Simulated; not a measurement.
# 1T-SbSeI bilayer (AA) in a perpendicular field, part 2 of 3

Aim: how the 1T-SbSeI bilayer (AA) screens a field along its normal, and what the field does to its bands. A positive field points along +c.

Plane-wave DFT, PBE-D3(BJ), built-in PAW (the session's first sound run).

So far. Step 2 (Relaxing the slab): The lattice constant a goes from 4.201 to 4.100 Å.

## (3) Single point, field 0

A sawtooth potential applies the field, turning back in the middle of the vacuum. With the dipole correction the typed value is the field outside the slab. The induced dipole is small, so the SCF threshold is tight.

The cell differs from the one that the last finished run ended in (c 49.399 → 28.214 Å).

Contents of input.yaml:

```yaml
crystal:
  lattice:
    - [4.1000626006, 0.0, 0.0]
    - [-2.0500313003, 3.5507583693, 0.0]
    - [0.0, 0.0, 28.2137879383]
  atoms:
    - { symbol: I, position: [0.6666666667, 0.3333333333, 0.3189929697] }
    - { symbol: Sb, position: [0.0, 0.0, 0.3939399921] }
    - { symbol: Se, position: [0.3333333333, 0.6666666667, 0.4468427802] }
    - { symbol: I, position: [0.6666666667, 0.3333333333, 0.5532334949] }
    - { symbol: Sb, position: [0.0, 0.0, 0.6282235122] }
    - { symbol: Se, position: [0.3333333333, 0.6666666667, 0.6810070303] }
kpoints:
  mp_grid: { grid: [12, 12, 1] }
  band_path:
    path: [[0, 0, 0], [0.5, 0, 0], [0.33333333, 0.33333333, 0], [0, 0, 0]]
    npoints: 16
hamiltonian:
  xc: pbe
  dispersion: d3bj
scf:
  occupations: { method: fermi_dirac, width: 0.02585 }
  convergence: { dr2_threshold: 1.0e-10 }
efield:
  axis: 3
  dipole_correction: true
  ramp_position: 0.97
  ramp_width: 0.06
  amplitude: 0
output:
  dos: { projected: true, e_range: [-6, 5] }
  bader: true
  write_potential: true
  write_density: true
  volumetric_format: npy
  elf: true
```

On the command line:

```console
$ dft run input.yaml --threads 4 --pin off --max-ram 6144MiB --backend cpu --events-out ev --progress --plain --runs-dir out
```

Numbers of over 12 decimals in the logs are rounded to 6 here.

The program printed:

```text
[...]
Crystal: 6 atoms, lattice volume = 410.746 Å³
Basis set: ecut = 420 eV, 7967 PW (Γ)
Bands: 58, of which v1, the nominal top of the filled ones, is band 48 counted from 1 (47 counted from 0)
Symmetry: 6 space group operations
[...]
k-points: 19 of 144 (time reversal used)
[...]
SCF iter   1: F=—  HF=-38936.628340 eV  |F-HF|=—  |Δ(HF+E_count)|=         —  Δρ=1.28e-3  dr2=4.20e-2  ethr=1.77e-3  p=-0.026 e·Å  D=-1.16e-2 V/Å  ΔV_dip=0.33 eV  dr2_dipole=2.20e-2  V_vac-E_F(+/−)=5.02/4.69 eV  ⟨swp⟩=12.8  Hψ=5519  notcnv=0
efield: sawtooth ramp at fractional position 0.9700 (set: `efield.ramp_position`, or a place that a band, a saddle search or an elastic batch's reference lends), width 0.0600; the density the first Hamiltonian is built on has a dipole p = -0.026 e·Å; the dipole correction subtracts the counter field D = -1.16e-2 V/Å, which shifts the + side's vacuum level by +0.33 eV against the − side's; the planar-averaged density in the ramp window peaks in size at 6.1e-6 e/Å³
[...]
SCF iter   2: F=—  HF=-38936.644917 eV  |F-HF|=—  |Δ(HF+E_count)|=   1.66e-2  Δρ=1.94e-3  dr2=1.70e-1  ethr=4.38e-5  p=0.040 e·Å  D=1.75e-2 V/Å  ΔV_dip=-0.49 eV  dr2_dipole=8.78e-2  V_vac-E_F(+/−)=4.60/5.10 eV  ⟨swp⟩=4.1  Hψ=2103  notcnv=0  defer=70
[...]
SCF iter  14: F=-38936.627770 eV  HF=-38936.627770 eV  |F-HF|=2.91e-11  |Δ(HF+E_count)|=  2.91e-11  Δρ=2.69e-8  dr2=2.24e-11  ethr=1.00e-12  p=0.001 e·Å  D=5.37e-4 V/Å  ΔV_dip=-0.02 eV  dr2_dipole=1.69e-12  V_vac-E_F(+/−)=4.82/4.84 eV  ⟨swp⟩=2.0  Hψ=2089  notcnv=0
SCF 1 converged in 14 iterations: F = -38936.627770 eV  dr2 = 2.24e-11
[...]
NSCF: frozen V_eff on 49 k-points
efield: sawtooth ramp at fractional position 0.9700 (kept from the solve that this one continues, or follows in the run), width 0.0600; the density the first Hamiltonian is built on has a dipole p = 0.001 e·Å; the dipole correction subtracts the counter field D = 5.37e-4 V/Å, which shifts the + side's vacuum level by -0.02 eV against the − side's; the planar-averaged density in the ramp window peaks in size at 3.1e-6 e/Å³
WARN: The output density's exchange-correlation potential varies sharply where the density is thin. Do not read a vacuum level from v_tot or v_xc, or from such a field of the output density. On a cell that repeats whose density bears no net charge and no dipole along the vacuum's axis use v_es (v_loc + v_h of the components); under efield.dipole_correction with no amplitude use v_es + v_field, which holds any externa [...]
SCF converged after 14 iterations
Free energy (F): -38936.627770 eV
[...]
Internal energy: -38936.627770 eV  (E = F + TS)
E sigma→0 (E₀):  -38936.627770 eV
Fermi energy:    1.192411 eV
Dipole field:    D = 0.000536 V/Å  (p = 0.001217 e·Å, saw-weighted, corrected)
Work function:   Φ+ = 4.8205 eV   Φ− = 4.8356 eV
Levels:          The Fermi level and band energies are counted from a zero that moves with the ramp; work functions are not
[...]
--- Band table (eV; the first three rows and the last of 19) ---
  k-point 0: bands = [... 44 lower, -0.2971, -0.2713, -0.2713, 0.2813, 1.7733, 1.9892, 2.4709, 2.4709, ... 6 higher]
  k-point 1: bands = [... 44 lower, -0.4033, -0.2710, 0.1236, 0.5040, 1.9249, 2.1104, 2.5629, 2.5845, ... 6 higher]
  k-point 2: bands = [... 44 lower, -0.4698, -0.3113, 0.3117, 0.5230, 2.0073, 2.3347, 2.8503, 2.9859, ... 6 higher]
  k-point 18: bands = [... 44 lower, -1.0433, -0.9980, -0.3944, 0.0811, 3.0193, 3.0950, 3.7257, 3.7319, ... 6 higher]
--- Bader charges: 6 sites ---
  site symbol  charge [e]  shift [e]
     0      I     -0.3590     0.0000
     1     Sb      0.9444     0.0001
     2     Se     -0.5880     0.0001
     3      I     -0.3490     0.0000
     4     Sb      0.9444     0.0001
     5     Se     -0.5928     0.0001
  estimated error of the sums over rays = 4.1e-4 e
```

Wall time 20 s (4 threads of Intel Xeon 6975P-C (Granite Rapids), shared host); peak memory 1.3 GiB; 80 s of CPU time.

Reading the cycles: dr2 is the Hartree energy of the density residual (eV), the measure of convergence; HF is the Harris–Foulkes estimate of the energy, which meets the free energy F at convergence.

This step gave:

```yaml
gap_on_the_k_mesh: 1.219 eV
dipole_along_the_normal: 0.001217 e·Å
gap_along_the_path: 1.219 eV
smallest_direct_gap_along_the_path: 1.423 eV
ionisation_energy_upper_face: 5.459 eV
electron_affinity_upper_face: 4.240 eV
gap_the_smaller_of_path_and_mesh: 1.219 eV
```

Running mean over a fixed 2.8 Å (it still follows the layers) of the planar mean; the ramp of the sawtooth is left out. The electron's electrostatic potential energy less the Fermi level by z:

```tsv
z (Å)	electron's electrostatic potential energy less the Fermi level (eV)
3.5	4.84
4.0	4.84
4.5	4.84
5.0	4.83
5.5	4.82
6.0	4.78
6.5	4.59
7.0	3.85
7.5	2.73
8.0	1.58
8.5	0.385
9.0	-0.641
9.5	-1.93
10.0	-2.88
10.5	-3.62
11.0	-4.02
11.5	-4.22
12.0	-3.90
12.5	-2.45
13.0	-0.738
13.5	0.449
14.0	0.787
14.5	0.842
15.0	0.318
15.5	-0.527
16.0	-1.76
16.5	-2.79
17.0	-3.54
17.5	-4.04
18.0	-4.22
18.5	-4.11
19.0	-2.82
19.5	-0.979
20.0	0.839
20.5	2.38
21.0	3.64
21.5	4.49
22.0	4.75
22.5	4.80
23.0	4.82
23.5	4.82
24.0	4.82
24.5	4.82
25.0	4.82
```

The density of states has structure finer than the step of the table below, so its rows give means over 0.25 eV, whole bins alone (the curve runs from -6 to 2.57 eV). Peaks (eV: height): -2.800: 9.85, -2.330: 15.3, -2.140: 11.6, 1.500: 9.58, 2.080: 18.2, 2.190: 16.9, 2.380: 9.69.

Density of states against energy, zero at the Fermi level of the run, which the smearing sets inside the gap; means over each step:

```tsv
energy (eV)	density of states (states/eV a cell)
-5.75	0
-5.50	0.465
-5.25	3.28
-5.00	4.59
-4.75	3.47
-4.50	4.68
-4.25	4.80
-4.00	4.91
-3.75	6.59
-3.50	5.52
-3.25	3.57
-3.00	4.07
-2.75	7.72
-2.50	4.78
-2.25	8.07
-2.00	7.70
-1.75	5.01
-1.50	4.40
-1.25	4.81
-1.00	4.10
-0.75	2.57
-0.50	0.0268
-0.25	0
0.00	0
0.25	0
0.50	0.0160
0.75	0.770
1.00	2.52
1.25	3.54
1.50	6.50
1.75	5.67
2.00	8.23
2.25	8.93
```

Projected DOS per atom over height of the atomic layer and energy from the Fermi level. Layers: I Sb Se I Sb Se from below.

Values in states/eV, 22 rows by 6 columns, each cell a mean:
```
0.52 2.22 1.18 0.51 2.03 1.10
0.48 2.00 0.95 0.44 2.13 1.11
0.43 1.83 0.72 0.44 1.81 0.73
0.27 0.96 0.26 0.24 1.09 0.38
0.09 0.30 0.05 0.11 0.42 0.08
0.00 0.00 0.00 0.00 0.00 0.00
0.00 0.00 0.00 0.00 0.00 0.00
0.00 0.00 0.00 0.00 0.00 0.00
0.42 0.27 0.71 0.35 0.21 0.53
0.97 0.46 0.99 0.84 0.41 0.96
1.42 0.20 0.68 1.27 0.32 0.85
2.15 0.16 1.07 2.09 0.12 0.89
1.91 0.28 1.28 1.97 0.13 1.22
1.80 0.35 1.12 1.58 0.45 1.59
0.72 0.40 0.67 0.64 0.41 0.85
0.89 0.82 1.00 0.82 0.74 0.92
0.99 0.94 0.96 1.00 0.93 0.96
0.68 0.81 0.81 0.90 0.80 0.67
0.51 0.71 0.68 0.72 0.81 0.64
0.58 0.91 0.76 0.65 0.88 0.65
0.13 0.21 0.19 0.28 0.29 0.19
0.00 0.00 0.00 0.00 0.00 0.00
```
Columns: height of the atomic layer (Å) from 9 to 19.2 (not evenly spaced); rows upwards: energy from the Fermi level (eV) from -5.96 to 2.5.

Electronic bands along the path, in eV, zero at the Fermi level of the run, which the smearing sets inside the gap:

```tsv
point	band 45	band 46	band 47	band 48	band 49	band 50	band 51	band 52
Γ	-1.49	-1.46	-1.46	-0.91	0.58	0.80	1.28	1.28
halfway	-1.79	-1.60	-1.28	-0.91	0.96	1.41	1.92	2.12
M	-2.06	-2.06	-1.83	-1.48	1.03	1.48	2.07	2.18
halfway	-2.35	-2.20	-1.37	-1.27	1.75	1.81	2.05	2.30
K	-2.24	-2.19	-1.59	-1.11	1.83	1.90	2.53	2.54
halfway	-2.15	-1.80	-0.93	-0.82	1.38	1.50	1.95	2.06
Γ	-1.49	-1.46	-1.46	-0.91	0.58	0.80	1.28	1.28
```

Valence density in the ca plane at fractional y = 0.000, with atoms of Sb within 0.2 Å of it. It is the smooth field of the valence electrons, not physical close to the nuclei.

Values in units of 1e0 e/Å³, 6 rows by 16 columns, each cell a mean:
```
0.0 0.0 0.0 0.0 0.0 0.0 0.0 0.1 1.4 5.8 0.3 0.0 0.0 0.0 0.2 4.2
0.0 0.0 0.0 0.0 0.0 0.0 0.1 0.2 0.2 0.4 0.2 0.1 0.0 0.1 0.2 0.3
0.0 0.0 0.0 0.0 0.0 0.0 0.2 0.3 0.1 0.1 0.2 0.1 0.1 0.3 0.2 0.1
0.0 0.0 0.0 0.0 0.0 0.0 0.2 0.3 0.1 0.1 0.2 0.1 0.1 0.3 0.2 0.1
0.0 0.0 0.0 0.0 0.0 0.0 0.1 0.1 0.4 0.8 0.2 0.1 0.0 0.1 0.1 0.7
0.0 0.0 0.0 0.0 0.0 0.0 0.0 0.1 2.1 9.4 0.3 0.0 0.0 0.0 0.2 6.7
```
Columns run along c (16.0 Å, from fractional 0.07 to 0.64 of the cell), rows up along a (4.1 Å). Atoms in or near the plane, at fractional coordinates: Sb at (0.39, 0.00), Sb at (0.63, 0.00).

Electrostatic potential energy in the ca plane at fractional y = 0.000, with atoms of Sb within 0.2 Å of it. With pseudopotentials it is smooth inside the atoms' cores, unlike the true potential.

Ten even steps from '0' (-27 eV) to '9' (6 eV), each cell a mean:
```
99999999999999998510000489999999998620000378
99999999999999998730003689999999999751002589
99999999999999999875446889999999999875446789
99999999999998888888788888999998888888788888
99999999999988778999998888999998778899998888
99999999999987778999998888899998778899998888
99999999999998888998888888999998888898888888
99999999999999888887667889999999888887667889
99999999999999999752124789999999999863113689
99999999999999998620001589999999998730000479
99999999999999998500000479999999998620000278
```
Columns run along c (16.0 Å, from fractional 0.14 to 0.70 of the cell; values clipped at the 3rd and 97th percentile), rows up along a (4.1 Å). Atoms in or near the plane, at fractional coordinates: Sb at (0.39, 0.00), Sb at (0.63, 0.00).

ELF in the ca plane at fractional y = 0.000, with atoms of Sb within 0.2 Å of it. It is the smooth field of the valence electrons, not physical close to the nuclei.

Ten even steps from '0' (0.00) to '9' (0.76), each cell a mean:
```
00000000000000000000135410034210000000025510
00000000000000000122125542344311000112124543
00000000000000013566533454445443101356543454
00000000000000146899874333456775201689974333
00000000000001258999985211367887302799996311
00000000000001358999996211368897302799997311
00000000000000247999984222357886202699985322
00000000000000125788753444455654101478754344
00000000000000001344324544444321000234323554
00000000000000000001125420144210000000124531
00000000000000000000035300034210000000025410
```
Columns run along c (16.0 Å, from fractional 0.07 to 0.64 of the cell), rows up along a (4.1 Å). Atoms in or near the plane, at fractional coordinates: Sb at (0.39, 0.00), Sb at (0.63, 0.00).

The gap is 1.22 eV, with the valence edge 5.46 eV and the conduction edge 4.24 eV under the upper vacuum level. Spin-orbit coupling, left out in this run, matters for the bands of elements this heavy.

## (4) Atoms held, field 0.03 V/Å

input.yaml: that of step 3 with these lines changed.

```diff
@@ -28,6 +28,4 @@
   ramp_width: 0.06
-  amplitude: 0
+  amplitude: 0.03
 output:
-  dos: { projected: true, e_range: [-6, 5] }
-  bader: true
   write_potential: true
@@ -35,2 +33 @@
   volumetric_format: npy
-  elf: true
```

The program printed:

```text
[...]
Crystal: 6 atoms, lattice volume = 410.746 Å³
Basis set: ecut = 420 eV, 7967 PW (Γ)
Bands: 58, of which v1, the nominal top of the filled ones, is band 48 counted from 1 (47 counted from 0)
Symmetry: 6 space group operations
[...]
k-points: 19 of 144 (time reversal used)
[...]
k-point 0: bands = [... 44 lower, -0.2883, -0.2827, -0.2827, 0.2801, 1.7638, 1.9938, 2.4731, 2.4731, ... 6 higher]
  k-point 1: bands = [... 44 lower, -0.3980, -0.2813, 0.1305, 0.5007, 1.9250, 2.1079, 2.5600, 2.5866, ... 6 higher]
  k-point 2: bands = [... 44 lower, -0.4662, -0.3196, 0.3152, 0.5197, 2.0080, 2.3339, 2.8520, 2.9840, ... 6 higher]
  k-point 18: bands = [... 44 lower, -1.0481, -0.9990, -0.3944, 0.0784, 3.0209, 3.0945, 3.7262, 3.7295, ... 6 higher]
[key lines of the parts left out:]
SCF converged after 15 iterations
Free energy (F): -38936.628227 eV
Fermi energy:    1.184888 eV
Dipole field:    D = 0.012908 V/Å  (p = 0.029301 e·Å, saw-weighted, corrected)
```

It took 15 s on 4 threads; peak memory 1.2 GiB; 58 s of CPU time.

The dipole is 0.0293 e·Å, 0.0281 e·Å from its value without field, and the gap 1.217 eV.

## (5) Atoms held, field -0.03 V/Å

input.yaml: that of step 4 with these lines changed.

```diff
@@ -28,3 +28,3 @@
   ramp_width: 0.06
-  amplitude: 0.03
+  amplitude: -0.03
 output:
```

The program printed:

```text
[...]
Crystal: 6 atoms, lattice volume = 410.746 Å³
Basis set: ecut = 420 eV, 7967 PW (Γ)
Bands: 58, of which v1, the nominal top of the filled ones, is band 48 counted from 1 (47 counted from 0)
Symmetry: 6 space group operations
[...]
k-points: 19 of 144 (time reversal used)
[...]
k-point 0: bands = [... 44 lower, -0.3062, -0.2592, -0.2592, 0.2827, 1.7819, 1.9853, 2.4669, 2.4669, ... 6 higher]
  k-point 1: bands = [... 44 lower, -0.4096, -0.2599, 0.1163, 0.5076, 1.9235, 2.1140, 2.5644, 2.5806, ... 6 higher]
  k-point 2: bands = [... 44 lower, -0.4745, -0.3020, 0.3072, 0.5273, 2.0057, 2.3362, 2.8469, 2.9868, ... 6 higher]
  k-point 18: bands = [... 44 lower, -1.0380, -0.9967, -0.3949, 0.0843, 3.0173, 3.0951, 3.7256, 3.7346, ... 6 higher]
[key lines of the parts left out:]
SCF converged after 14 iterations
Free energy (F): -38936.628154 eV
Fermi energy:    1.199916 eV
Dipole field:    D = -0.011826 V/Å  (p = -0.026843 e·Å, saw-weighted, corrected)
```

The job ended after 14 s (4 threads; peak memory 1.2 GiB; 54 s of CPU time).

The dipole is -0.0268 e·Å, -0.0281 e·Å from its value without field, and the gap 1.220 eV.

## (6) Atoms held, field 0.15 V/Å

input.yaml: that of step 5 with these lines changed.

```diff
@@ -28,3 +28,3 @@
   ramp_width: 0.06
-  amplitude: -0.03
+  amplitude: 0.15
 output:
```

The program printed:

```text
[...]
Crystal: 6 atoms, lattice volume = 410.746 Å³
Basis set: ecut = 420 eV, 7967 PW (Γ)
Bands: 58, of which v1, the nominal top of the filled ones, is band 48 counted from 1 (47 counted from 0)
Symmetry: 6 space group operations
[...]
k-points: 19 of 144 (time reversal used)
[...]
k-point 0: bands = [... 44 lower, -0.3092, -0.3092, -0.2568, 0.2779, 1.7197, 2.0171, 2.4622, 2.4622, ... 6 higher]
  k-point 1: bands = [... 44 lower, -0.3972, -0.3033, 0.1528, 0.4922, 1.9116, 2.1094, 2.5375, 2.5755, ... 6 higher]
  k-point 2: bands = [... 44 lower, -0.4696, -0.3362, 0.3164, 0.5181, 2.0022, 2.3373, 2.8411, 2.9666, ... 6 higher]
  k-point 18: bands = [... 44 lower, -1.0634, -0.9989, -0.4010, 0.0727, 3.0225, 3.0870, 3.7233, 3.7319, ... 6 higher]
[key lines of the parts left out:]
SCF converged after 14 iterations
Free energy (F): -38936.638478 eV
Fermi energy:    1.158019 eV
Dipole field:    D = 0.062356 V/Å  (p = 0.141543 e·Å, saw-weighted, corrected)
```

Wall time 15 s (4 threads); peak memory 1.2 GiB; 57 s of CPU time.

The dipole is 0.142 e·Å, 0.140 e·Å from its value without field, and the gap 1.186 eV.

## (7) Atoms held, field 0.25 V/Å

input.yaml: that of step 6 with these lines changed.

```diff
@@ -28,3 +28,3 @@
   ramp_width: 0.06
-  amplitude: 0.15
+  amplitude: 0.25
 output:
```

The program printed:

```text
[...]
Crystal: 6 atoms, lattice volume = 410.746 Å³
Basis set: ecut = 420 eV, 7967 PW (Γ)
Bands: 58, of which v1, the nominal top of the filled ones, is band 48 counted from 1 (47 counted from 0)
Symmetry: 6 space group operations
[...]
k-points: 19 of 144 (time reversal used)
[...]
k-point 0: bands = [... 44 lower, -0.2982, -0.2982, -0.2355, 0.2797, 1.6780, 2.0398, 2.4351, 2.4351, ... 6 higher]
  k-point 1: bands = [... 44 lower, -0.4270, -0.2929, 0.1642, 0.4916, 1.8862, 2.1218, 2.5093, 2.5486, ... 6 higher]
  k-point 2: bands = [... 44 lower, -0.4957, -0.3287, 0.3022, 0.5304, 1.9874, 2.3479, 2.8154, 2.9415, ... 6 higher]
  k-point 18: bands = [... 44 lower, -1.0711, -0.9943, -0.4144, 0.0741, 3.0178, 3.0747, 3.7222, 3.7409, ... 6 higher]
[key lines of the parts left out:]
SCF converged after 14 iterations
Free energy (F): -38936.657310 eV
Fermi energy:    1.142440 eV
Dipole field:    D = 0.103570 V/Å  (p = 0.235096 e·Å, saw-weighted, corrected)
```

It took 15 s on 4 threads; peak memory 1.2 GiB.

The dipole is 0.235 e·Å, 0.234 e·Å from its value without field, and the gap 1.135 eV.

## (8) Atoms held, field -0.25 V/Å

input.yaml: that of step 7 with these lines changed.

```diff
@@ -28,4 +28,6 @@
   ramp_width: 0.06
-  amplitude: 0.25
+  amplitude: -0.25
 output:
+  dos: { projected: true, e_range: [-6, 5] }
+  bader: true
   write_potential: true
@@ -33 +35,2 @@
   volumetric_format: npy
+  elf: true
```

The program printed:

```text
[...]
Crystal: 6 atoms, lattice volume = 410.746 Å³
Basis set: ecut = 420 eV, 7967 PW (Γ)
Bands: 58, of which v1, the nominal top of the filled ones, is band 48 counted from 1 (47 counted from 0)
Symmetry: 6 space group operations
[...]
k-points: 19 of 144 (time reversal used)
[...]
k-point 18: bands = [... 44 lower, -0.9892, -0.9764, -0.4166, 0.1207, 2.9892, 3.0795, 3.7360, 3.7631, ... 6 higher]
--- Bader charges: 6 sites ---
  site symbol  charge [e]  shift [e]
     0      I     -0.3429     0.0000
     1     Sb      0.9471     0.0001
     2     Se     -0.5977     0.0001
     3      I     -0.3410     0.0000
     4     Sb      0.9454     0.0001
     5     Se     -0.6109     0.0001
  estimated error of the sums over rays = 4.1e-4 e
[key lines of the parts left out:]
SCF converged after 15 iterations
Free energy (F): -38936.656724 eV
Fermi energy:    1.240037 eV
Dipole field:    D = -0.102621 V/Å  (p = -0.232942 e·Å, saw-weighted, corrected)
```

The job ended after 22 s (4 threads; peak memory 1.3 GiB).

The dipole is -0.233 e·Å, -0.234 e·Å from its value without field, and the gap 1.180 eV.

(Continued in part 3 of 3.)

[Logs are printed without paths, hosts, clocks, repeated set-up lines and the standing remarks that a program may print on its own settings, such as how far it seeks lower states.]

[Hosts, paths, dates, database ids (printed as entryN), source tags and the programs' standing remarks are cut or masked in the printed files.]

[Maps of the electrostatic potential energy from the program leave out the sawtooth potential of an applied field or a dipole correction, so their vacuum need not be flat; planar profiles and work functions include it.]

[The density of states shown here was stored with 400 of the rows of the run's finer table, so its peaks can read low, often by over a quarter, or be missed, and its means over a window can be off by a tenth or more.]
